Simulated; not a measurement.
**Tc of GaMoPt in the AlB2 type from its phonons**

It takes space group P-6m2 (No. 187, hexagonal). Conventional cell: a = 4.385 Å, b = 4.385 Å, c = 2.761 Å, α = 90.00°, β = 90.00°, γ = 120.00°. Nearest to Mo lie 2 Mo at 2.76 Å and 6 Ga at 2.88 Å and 6 Pt at 2.88 Å. Nearest to Ga lie 3 Pt at 2.53 Å and 2 Ga at 2.76 Å and 6 Mo at 2.88 Å. Pt has 3 Ga at 2.53 Å and 2 Pt at 2.76 Å and 6 Mo at 2.88 Å nearest. Farther neighbours are not listed.

| Property | Result |
| --- | --- |
| method | DFT PBE, scalar-relativistic, plane waves, PAW; PAW set soft_1 |
| program | unnamed code |
| settings of one run | cutoff 420 eV, 6×6×9 k-mesh, Methfessel-Paxton occupations, smearing width 0.2 eV, 18×18×20 scattering mesh, 3×3×3 q-mesh, PAW set soft 1 |
| cost | 8 runs, 28 min in all on 4 threads of Arm Neoverse V2, shared host (the runs of this entry) |
| notes | The structure was built from a prototype and need not be the compound’s stable phase. The resistivity is not converged: the component that moves most changes by 25 % between the two finest meshes at 300 K. No spin–orbit coupling, which matters for Pt. The structure is a hand-built model. By the run’s own test λ is not converged in the fine mesh: it moves by 13 % between the two finest. The run’s transport test calls it not converged in the mesh; ρ(300 K) moves by 25 % in the component that moves most. These meshes are coarse. The compound is a prototype filled by a generator; whether it can be made, and whether it orders so, was not tested. μ* is a typed number, phonons are harmonic, and spin fluctuations are left out; at μ* = 0.13 McMillan’s formula turns 1 % in λ into about 3.5 % in Tc. |
| meshes | q 3×3×3, k 6×6×9, scattering 18×18×20 |
| coupling constant λ | 0.614 |
| log mean phonon energy ħω_log | 12.7 meV |
| Allen–Dynes Tc at μ* = 0.1 | 3.73 K |
| Allen–Dynes Tc at μ* = 0.13 | 2.65 K |
| anisotropic Eliashberg Tc at μ* = 0.1 | 3.98 K |
| anisotropic Eliashberg Tc at μ* = 0.13 | 2.85 K |

In the last run (PBE, q 3×3×3, k 6×6×9, scattering 18×18×20), with λ = 0.61 and ħω_log = 12.7 meV, Tc at μ* = 0.13 is 2.6 K by McMillan's formula, 2.6 K by Allen and Dynes's and 2.9 K by the anisotropic Eliashberg equations. Raising μ* from 0.10 to 0.16 lowers the Allen–Dynes value from 3.7 to 1.8 K.

[Hosts, paths, dates, database ids (printed as entryN), source tags and the programs' standing remarks are cut or masked in the printed files.]
